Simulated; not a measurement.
## Rh(100) slab, 5 layers: phonon inputs changed

Aim: a phonon run on Rh(100) slab, 5 layers at the usual settings, then tests of other inputs against it.

Program: an electronic-structure code. Level of theory: DFT LDA, scalar-relativistic, plane waves, PAW; PAW set soft_1. Results are calculated unless marked as measured.

## 1. The starting structure

The cell holds 5 atoms: 5 Rh. Its edges and angles: a = 2.618 Å, b = 2.618 Å, c = 39.000 Å, α = 90.0°, β = 90.0°, γ = 90.0°. It derives from Rh. Vacuum lies along c.

Coordinates:

```cif
data_structure
_symmetry_space_group_name_H-M 'P 1'
_symmetry_Int_Tables_number 1
_cell_length_a 2.6177
_cell_length_b 2.6177
_cell_length_c 39.0000
_cell_angle_alpha 90.000
_cell_angle_beta 90.000
_cell_angle_gamma 90.000
_cell_volume 267.23
loop_
_atom_site_label
_atom_site_type_symbol
_atom_site_fract_x
_atom_site_fract_y
_atom_site_fract_z
_atom_site_occupancy
Rh1 Rh 0.00000 0.00000 0.16831 1
Rh2 Rh 0.50000 0.50000 0.21501 1
Rh3 Rh 0.00000 0.00000 0.26410 1
Rh4 Rh 0.50000 0.50000 0.31320 1
Rh5 Rh 0.00000 0.00000 0.35989 1
```

## 2. Modes at Γ

The cell comes from relaxations at this level that are not shown. The zone centre comes first: it holds the modes that light can see, as far as symmetry allows. No field response is asked, since the mesh shows no gap.

input.yaml reads:

```yaml
crystal:
  lattice:
    - [1.8509673128, 1.8509673128, 0.0]
    - [-1.8509673128, 1.8509673128, 0.0]
    - [0.0, 0.0, 38.9999984]
  atoms:
    - { symbol: Rh, position: [0.0, 0.0, 0.1683103118] }
    - { symbol: Rh, position: [0.5, 0.5, 0.2150083377] }
    - { symbol: Rh, position: [0.0, 0.0, 0.2641025749] }
    - { symbol: Rh, position: [0.5, 0.5, 0.3131968122] }
    - { symbol: Rh, position: [0.0, 0.0, 0.359894838] }
  periodic: [true, true, false]
kpoints:
  mp_grid: { grid: [16, 16, 1] }
hamiltonian:
  xc: lda
  pseudopotentials: { kind: paw, paw: { folder: soft_1 }, xc_functional: pbe }
scf:
  occupations: { method: methfessel_paxton, width: 0.2 }
output:
  eigenvalues: true
phonons:
  method: dfpt
```

The run is started by

```console
dft run input.yaml --threads 8 --pin off --max-ram 16384MiB --backend cpu --events-out ev --progress --plain --runs-dir out
```

Numbers of over 12 decimals in the logs are rounded to 6 here.

What it wrote:

```text
Warning: crystal.symmetry: narrowed to the stabiliser of the run's FFT grids — unitary ops 16 → 8. A phonons.method: dfpt run fills in the rows of the dynamical matrix that it does not solve by its symmetry operations, which is exact only for operations that map its FFT grids onto themselves: filled in by any other, the frequencies could depend on the order in which like atoms are typed, or, by more than the grids' own error, on where the crystal sits among the grids' points. Excluded: 8 operations. The run can therefore solve more perturbations, solve them on more k-points, or both, and cost more. [rest of the remark cut]
Engine: dft, aarch64-unknown-linux-gnu
Pseudopotentials: kind: paw
Pseudopotential: Rh, paw, valence charge 17, recommended cutoff 420 eV (normal), soft_1/Rh.paw
Functional definition: SPW92
  exchange = slater_x
  correlation = pw_c
Crystal: 5 atoms, lattice volume = 267.234 Å³
Basis set: ecut = 420 eV, 5263 PW (Γ), exchange–correlation on 36×36×540 points (8 copies of the dense FFT grid, shifted against one another)
Bands: 51, of which v1, the nominal top of the filled ones, is band 43 counted from 1 (42 counted from 0)
Symmetry: 16 space group operations
k-points: 73 of 256 (irreducible under 2 space group operations, time reversal used)
Non-local potential: Rh, projectors of the file, l = 0: 3, l = 1: 2, l = 2: 2, l = 3: 1
PAW form: soft (Blöchl's): semilocal exchange-correlation on the pseudo side does not see the compensation charge
PAW frozen core: Rh, regenerated for the run's functional, and the local potential with it (the file was generated under x = pbe(κ = 0.804, μ = 0.219515), c = pbe(β = 0.066725))
PAW one-centre angular grid: Rh, 590 points (default); XC on 64 Gauss nodes
Initial density: superposition of atomic densities (neutral atoms: chi_scale 0, normalization atom)
Initial wavefunctions: pseudopotential atomic-orbital guess
Functional: x = slater, c = lda
SCF iter   1: F=—  HF=-31393.653811 eV  |F-HF|=—  |Δ(HF+E_count)|=         —  Δρ=5.72e-2  dr2=9.00e0  ethr=3.10e-3  ⟨swp⟩=17.2  Hψ=27533  notcnv=0
preconditioner: auto → LDOS  [metal: Δε(μ)=0.005 eV  Ē_g=6.092 eV  σ=0.200 eV  W_gap=0.02  n_scr=26 (ndim 8)  ℏωp=15.2 eV  f_vac=0.710  D(μ)=5.89/eV (n_scr^D=24)  β→1.0]
SCF iter   2: F=—  HF=-31395.780730 eV  |F-HF|=—  |Δ(HF+E_count)|=    2.13e0  S|Δr|=    0.00e0  Δρ=7.54e-2  dr2=1.53e1  ethr=3.10e-3  ⟨swp⟩=4.4  Hψ=12239  notcnv=0  defer=58
SCF iter   3: F=—  HF=-31391.039177 eV  |F-HF|=—  |Δ(HF+E_count)|=    4.74e0  S|Δr|=    0.00e0  Δρ=1.76e-2  dr2=7.47e-1  ethr=3.10e-3  ⟨swp⟩=3.1  Hψ=9869  notcnv=0  defer=58
SCF iter   4: F=—  HF=-31390.792429 eV  |F-HF|=—  |Δ(HF+E_count)|=   2.47e-1  S|Δr|=    0.00e0  Δρ=1.45e-3  dr2=1.19e-2  ethr=8.79e-4  ⟨swp⟩=4.2  Hψ=10319  notcnv=0  defer=58
SCF iter   5: F=—  HF=-31390.791543 eV  |F-HF|=—  |Δ(HF+E_count)|=   8.85e-4  S|Δr|=    0.00e0  Δρ=4.29e-4  dr2=1.69e-3  ethr=1.40e-5  ⟨swp⟩=3.4  Hψ=7306  notcnv=0  defer=60
SCF iter   6: F=—  HF=-31390.791736 eV  |F-HF|=—  |Δ(HF+E_count)|=   1.93e-4  S|Δr|=    0.00e0  Δρ=4.63e-4  dr2=1.09e-3  ethr=1.98e-6  ⟨swp⟩=3.8  Hψ=9773  notcnv=0  defer=60
SCF iter   7: F=—  HF=-31390.791521 eV  |F-HF|=—  |Δ(HF+E_count)|=   2.15e-4  S|Δr|=    0.00e0  Δρ=8.46e-5  dr2=3.27e-5  ethr=1.28e-6  ⟨swp⟩=2.8  Hψ=6112  notcnv=0  defer=60
SCF iter   8: F=—  HF=-31390.791520 eV  |F-HF|=—  |Δ(HF+E_count)|=   9.40e-7  S|Δr|=    0.00e0  Δρ=3.57e-5  dr2=3.43e-6  ethr=3.84e-8  ⟨swp⟩=3.9  Hψ=9293  notcnv=0  defer=60
SCF iter   9: F=—  HF=-31390.791651 eV  |F-HF|=—  |Δ(HF+E_count)|=   1.31e-4  S|Δr|=    0.00e0  Δρ=7.58e-6  dr2=3.64e-7  ethr=4.04e-9  ⟨swp⟩=3.5  Hψ=8759  notcnv=0  defer=60
SCF iter  10: F=—  HF=-31390.791651 eV  |F-HF|=—  |Δ(HF+E_count)|=   1.47e-7  S|Δr|=    0.00e0  Δρ=2.20e-6  dr2=2.09e-8  ethr=4.29e-10  ⟨swp⟩=3.9  Hψ=9103  notcnv=0  defer=60
SCF iter  11: F=—  HF=-31390.791651 eV  |F-HF|=—  |Δ(HF+E_count)|=   2.75e-8  S|Δr|=    0.00e0  Δρ=5.21e-7  dr2=1.35e-9  ethr=2.46e-11  ⟨swp⟩=4.0  Hψ=8615  notcnv=0  defer=60
SCF iter  12: F=—  HF=-31390.791651 eV  |F-HF|=—  |Δ(HF+E_count)|=   6.70e-9  S|Δr|=    0.00e0  Δρ=2.40e-7  dr2=1.18e-10  ethr=1.59e-12  ⟨swp⟩=3.7  Hψ=8932  notcnv=0  defer=60
SCF iter  13: F=-31390.791651 eV  HF=-31390.791651 eV  |F-HF|=5.75e-10  |Δ(HF+E_count)|=   5.02e-9  S|Δr|=    0.00e0  Δρ=3.80e-8  dr2=7.23e-12  ethr=1.00e-12  ⟨swp⟩=20.6  Hψ=34004  notcnv=0
SCF 1 converged in 13 iterations: F = -31390.791651 eV  dr2 = 7.23e-12
  greatest PAW one-centre occupation: 0.998 electrons in one spin orbital (limit 2), on the Rh atom at site 3 (counted from 0), in its partial waves of l = 0
DFPT response loops at Γ: preconditioner auto → none (partly filled bands, converged f_vac=0.713); β = 0.50; Broyden in place of MSR1
SCF converged after 13 iterations
Stability not checked: this state was not tested for a lower state beside it, because cold or Methfessel-Paxton smearing, or corrected tetrahedra, fill the levels in a way that the test cannot read (fill_not_monotonic; see scf.lower_state_search)
Free energy (F): -31390.791651 eV
Harris-Foulkes:  -31390.791651 eV  (|F-HF|=5.75e-10)
Internal energy: -31390.797170 eV  (E = F + TS)
E sigma→0 (E₀):  -31390.793031 eV
Entropy (-TS):   0.005519 eV (1.104 meV/atom)
Fermi energy:    -5.504185 eV
Step filling:    the computed levels leave a gap of 0.0156 eV = 0.1 smearing widths at the electron count; against every level under it full and every level over it empty, smearing changes F+E_penalty+E_count by +6.722 meV and its σ→0 estimate by +5.342 meV
--- Per-component energies (eV) ---
  E_band       = -2793.140842
  E_kinetic    = 2693.561312
  E_local      = -642206.951046  (includes V_loc(G=0)·N_el)
  E_nonlocal   = 1523.962248
  E_hartree    = 318962.533306
  E_xc         = -1003.550111
  E_vxc        = -1264.545257  (∫ρ·V_xc dr)
  E_paw        = -17403.283036  (= ΣΔE_a)
  E_vpaw       = -1464.235120  (= ΣTr[D̂ρ^β])
  E_aug_tail   = 0.000068  (compensation charges beyond the density's cutoff)
  E_ewald      = 306039.817679
  E_core_change = 3.112410  (= ΣΔE_core)
  E_smearing   = 0.005519  (= −TS)
  E_closure    = -0.000000  (closes the sum)
  Σ components = -31390.791651   (vs F -31390.791651, Δ=0.00e0)
--- Band table (eV; the first three rows and the last of 73) ---
  k-point 0: bands = [... 39 lower, -6.3223, -6.2901, -6.0431, -5.4269, -5.3260, -5.3260, -4.9093, -4.7918, ... 4 higher]
  k-point 1: bands = [... 39 lower, -6.3811, -5.9794, -5.8300, -5.7299, -5.6965, -5.1230, -5.0769, -5.0215, ... 4 higher]
  k-point 2: bands = [... 39 lower, -6.5673, -6.1571, -6.0838, -6.0027, -5.9385, -5.1908, -5.1623, -4.9649, ... 4 higher]
  k-point 72: bands = [... 39 lower, -5.0441, -4.3589, -4.3575, -4.2541, -3.8012, -3.8012, -1.0152, -1.0152, ... 4 higher]
--- Phonons (Γ-DFPT): 10 representative perturbations + reference, on 73 of 256 k-points (Σ response iterations 57) ---
  ASR residual: 1.166e-4 → 0.000e0 eV/Å²; symmetrization residual: 3.914e-5 eV/Å²
  The last average, over the group as it would stand without the narrowing to the FFT grids, took up to 4.021e-5 eV/Å² of the zone centre's force constants
  ASR residual per site (eV/Å²): 5.48e-5 1.17e-4 2.80e-5 1.06e-4 2.72e-5
  Γ frequencies (cm⁻¹): 0.00 0.00 0.00 70.04 70.04 107.14 129.28 129.28 177.29 177.29 190.36 190.36 194.55 242.99 245.43
  non-analytic LO–TO correction: not included (Born effective charges unavailable; polar crystals: no LO–TO splitting at Γ)
```

Elapsed: 3.8 min, on 8 threads of Arm Neoverse V2, shared host; peak memory 2.9 GiB; 28 min of CPU time.

In the SCF lines HF is the Harris–Foulkes energy and dr2 the Hartree energy of the density residual, in eV; the loop may stop once dr2 is under the threshold and the program's other checks hold. Hψ counts applications of the Hamiltonian.

This step gave:

```
gap on the k-mesh                                       : 0 eV
sum-rule residual before enforcement                    : 1.17e-4 eV/Å²
point group                                             : 4/mmm
area per atom                                           : 1.37 Å²
highest optical mode at the zone centre (no LO-TO term) : 245.4 cm⁻¹
lowest optical zone-centre mode                         : 70.04 cm⁻¹
```

Patterns of degenerate modes are one choice out of their space. Modes at Γ:

| mode | frequency (cm⁻¹) | symmetry |
| --- | --- | --- |
| 1 | 0.0 | acoustic |
| 2 | 0.0 | acoustic |
| 3 | 0.0 | acoustic |
| 4 | 70.0 | Eg |
| 5 | 70.0 | Eg |
| 6 | 107.1 | A1g |
| 7 | 129.3 | Eu |
| 8 | 129.3 | Eu |
| 9 | 177.3 | Eg |
| 10 | 177.3 | Eg |
| 11 | 190.4 | Eu |
| 12 | 190.4 | Eu |
| 13 | 194.6 | A2u |
| 14 | 243.0 | A1g |
| 15 | 245.4 | A2u |

Displacements in mode 5 (70.0 cm⁻¹), the largest set to 1:
```
Rh1  0.00  1.00  0.00
Rh2  0.00  0.70  0.00
Rh3  0.00  0.00  0.00
Rh4  0.00 -0.70  0.00
Rh5  0.00 -1.00  0.00
```

Displacements in mode 12 (190.4 cm⁻¹), the largest set to 1:
```
Rh1  0.00 -0.53  0.00
Rh2  0.00  1.00  0.00
Rh3  0.00 -0.95  0.00
Rh4  0.00  1.00  0.00
Rh5  0.00 -0.53  0.00
```

Before it was imposed, the acoustic sum rule was missed by 1.2e-4 eV/Å². Small misses are needed for a sound result but don't prove that mesh and cutoff are converged. The lowest optical mode is real, 70.0 cm⁻¹.

## 3. The dispersion

Stability and thermal properties need the whole zone. Linear response on a 2×2×1 q mesh gives force constants as far as a supercell of that size would.

input.yaml, as its differences from that of step 2:

```diff
@@ -23 +23,6 @@
   method: dfpt
+  qmesh: [2, 2, 1]
+  temperatures: { t_max: 1000, t_step: 50 }
+  qpath:
+    path: [[0.0, 0.0, 0.0], [0.0, 0.5, 0.0], [0.5, 0.5, 0.0], [0.0, 0.0, 0.0]]
+    npoints: 10
```

What it wrote:

```text
[...]
Crystal: 5 atoms, lattice volume = 267.234 Å³
Basis set: ecut = 420 eV, 5263 PW (Γ), exchange–correlation on 36×36×540 points (8 copies of the dense FFT grid, shifted against one another)
Bands: 51, of which v1, the nominal top of the filled ones, is band 43 counted from 1 (42 counted from 0)
Symmetry: 16 space group operations
k-points: 45 of 256 (irreducible under 8 space group operations)
[...]
SCF iter   1: F=—  HF=-31393.652906 eV  |F-HF|=—  |Δ(HF+E_count)|=         —  Δρ=5.72e-2  dr2=8.99e0  ethr=3.10e-3  ⟨swp⟩=17.2  Hψ=16879  notcnv=0
[...]
SCF iter  13: F=-31390.791651 eV  HF=-31390.791651 eV  |F-HF|=2.36e-10  |Δ(HF+E_count)|=   4.11e-9  S|Δr|=    0.00e0  Δρ=4.19e-8  dr2=8.25e-12  ethr=1.00e-12  ⟨swp⟩=21.8  Hψ=19268  notcnv=0
SCF 1 converged in 13 iterations: F = -31390.791651 eV  dr2 = 8.25e-12
[...]
phonons: the bands overlap, so this run is a metal and interpolates without the dipole-dipole term. If the crystal is really an insulator or semiconductor, its LO-TO splitting is missing
NSCF: frozen V_eff on 45 k-points
WARN: eigensolver did not converge (k=5): 1 band(s) unlocked after 2 eigensolves, warm-restarted (20 sweeps on the last) at ethr=2.59e-12 eV (storage-precision floor; scheduled 1.00e-12 eV) (lowest unlocked band 50, counted from 0; max residual 1.38e-4 eV among the unlocked bands, 1.38e-4 eV over every band; other slots of this pass that fall short are told together in one closing line; warning suppressed until the next SCF loop or pass starts)
WARN: eigensolver did not converge in 22 slots of this pass, the one above among them; of largest residual over every band (k=35): 1 band(s) unlocked (lowest unlocked band 50, counted from 0; max residual 3.49e-2 eV among the unlocked bands, 3.49e-2 eV over every band); of lowest unlocked band (k=5): band 50
[...]
DFPT response loops at q = (0, 0, 0) (fractional): preconditioner auto → none (partly filled bands, converged f_vac=0.713); β = 0.50; Broyden in place of MSR1
[...]
SCF converged after 13 iterations
[...]
Free energy (F): -31390.791651 eV
[...]
Internal energy: -31390.797170 eV  (E = F + TS)
E sigma→0 (E₀):  -31390.793031 eV
Entropy (-TS):   0.005519 eV (1.104 meV/atom)
Fermi energy:    -5.504186 eV
[...]
--- Band table (eV; the first three rows and the last of 45) ---
  k-point 0: bands = [... 39 lower, -6.3223, -6.2901, -6.0431, -5.4269, -5.3260, -5.3260, -4.9093, -4.7918, ... 4 higher]
  k-point 1: bands = [... 39 lower, -6.3811, -5.9794, -5.8300, -5.7299, -5.6965, -5.1230, -5.0769, -5.0215, ... 4 higher]
  k-point 2: bands = [... 39 lower, -6.5673, -6.1571, -6.0838, -6.0027, -5.9385, -5.1908, -5.1623, -4.9649, ... 4 higher]
  k-point 44: bands = [... 39 lower, -5.0441, -4.3589, -4.3575, -4.2541, -3.8012, -3.8012, -1.0152, -1.0152, ... 4 higher]
--- Phonons (Γ-DFPT): 10 representative perturbations + reference (Σ response iterations 52) ---
  ASR residual: 9.396e-5 → 0.000e0 eV/Å²; symmetrization residual: 1.735e-5 eV/Å²
[...]
ASR residual per site (eV/Å²): 1.20e-5 9.40e-5 8.74e-5 8.30e-5 3.93e-5
[...]
--- Phonons (arbitrary-q DFPT): 3 irreducible q on the 2×2×1 mesh ---
  q = [0.0000, 0.0000, 0.0000] (star 1, of the zone-centre solve; hermiticity 2.28e-6, symmetrization 3.19e-13, taken by the last average 9.10e-7): -0.00 -0.00 0.00 70.04 70.04 107.14 129.28 129.28 177.29 177.29 190.36 190.36 194.55 242.99 245.43
  q = [0.0000, -0.5000, 0.0000] (star 2, 10 solved perturbations in 1055 linear systems a pass and spin channel, the states on 130 of 256 k-point pairs; hermiticity 1.83e-6, symmetrization 3.83e-9, taken by the last average 7.80e-7): 127.50 131.07 134.64 140.90 142.40 147.81 149.78 149.78 150.73 181.98 225.77 237.99 253.94 262.08 276.39
[...]
sum rule: each row above includes the acoustic sum rule's correction from the zone centre's row sums; it moved no ω² by more than (0.50 cm⁻¹)²
  mesh force constants: q→R imaginary residual 9.11e-18; ASR residual 9.396e-5 → 0.000e0 eV/Å²; symmetrization residual 1.421e-14 eV/Å²
  interpolated dispersion: 31 rows × 15 modes
  density of states and harmonic sums: on the 24×24×1 q-mesh, interpolated from the force constants of a 2×2×1 supercell (no non-analytic term)
  largest difference from the sums on the solved wave vectors: F 1.31e-1 eV, S 1.95e-4 and C_V 6.42e-5 eV/K
  zero-point energy: 0.166487 eV/cell   skipped modes (ω ≤ 0): 3   left out of the sums: 3.47e-4 of the cell's modes: C_V's classical limit lies that fraction below 3 k_B per atom; for a crystal, a wire or a layer, F and S can be off by more, and a phonons.interpolated_qmesh denser along its periods is the remedy for the sampling
```

Wall time 9.8 min (8 threads); peak memory 4 GiB.

Numbers from this step:

| Property | Result |
| --- | --- |
| sum-rule residual before enforcement | 9.40e-5 eV/Å² |
| lowest frequency on the path | 0 cm⁻¹ |
| highest frequency on the path or at a solved wavevector | 276.4 cm⁻¹ |
| mean frequency | 179.1 cm⁻¹ |
| lowest mode on the q mesh (acoustic modes at Γ apart) | 70.04 cm⁻¹ |

Frequencies (cm⁻¹) solved at each irreducible wavevector; negative means imaginary. Frequencies by wavevector, by row:

| q in reciprocal lattice units | star | mode 1 | mode 2 | mode 3 | mode 4 | mode 13 | mode 14 | mode 15 |
| --- | --- | --- | --- | --- | --- | --- | --- | --- |
| 0 0 0 | 1 | 0 | 0 | 0 | 70 | 194.6 | 243 | 245.4 |
| 0 -0.5 0 | 2 | 127.5 | 131.1 | 134.6 | 140.9 | 253.9 | 262.1 | 276.4 |
| -0.5 -0.5 0 | 1 | 176.4 | 182.7 | 189.4 | 191 | 236.9 | 252.4 | 252.4 |

Symmetry leaves 3 wavevectors to solve. The lowest mode among them, the acoustic zeros apart, lies at Γ and is real, 70.0 cm⁻¹.

## 4. Test: a supercell key

The change under test: a supercell key. Against the base run the input also has no q mesh and a cap on SCF iterations.

This step: DFT LDA, scalar-relativistic, plane waves, PAW.

input.yaml, as its differences from that of step 3:

```diff
@@ -19,2 +19,3 @@
   occupations: { method: methfessel_paxton, width: 0.2 }
+  max_iter: 80
 output:
@@ -23,6 +24,2 @@
   method: dfpt
-  qmesh: [2, 2, 1]
-  temperatures: { t_max: 1000, t_step: 50 }
-  qpath:
-    path: [[0.0, 0.0, 0.0], [0.0, 0.5, 0.0], [0.5, 0.5, 0.0], [0.0, 0.0, 0.0]]
-    npoints: 10
+  supercell: [2, 2, 2]
```

What it wrote:

```text
Error: invalid value for `phonons.supercell`: set with method: dfpt — a finite-displacement knob: the key is read under method: fd alone, which displaces atoms in that supercell; dfpt displaces nothing. How far the force constants reach is set under fd by supercell's repeats or qmesh's divisions, and under dfpt by the divisions of qmesh, the mesh of wave vectors that it solves, the costly one; without qmesh dfpt forms no density of states and no thermodynamic sums. Remove supercell
```

It took 0.02 s on 8 threads; peak memory 0.033 GiB.

The program refused the input before any cycle.

The program's message: “Error: invalid value for `phonons.supercell`: set with method: dfpt — a finite-displacement knob: the key is read under method: fd alone, which displaces atoms in that supercell; dfpt displaces nothin …”

The fault put into the input: a supercell asked of linear response.

[end of part 1 of 2]

[Logs are printed without paths, hosts, clocks, repeated set-up lines and the standing remarks that a program may print on its own settings, such as how far it seeks lower states.]

[Hosts, paths, dates, database ids (printed as entryN), source tags and the programs' standing remarks are cut or masked in the printed files.]
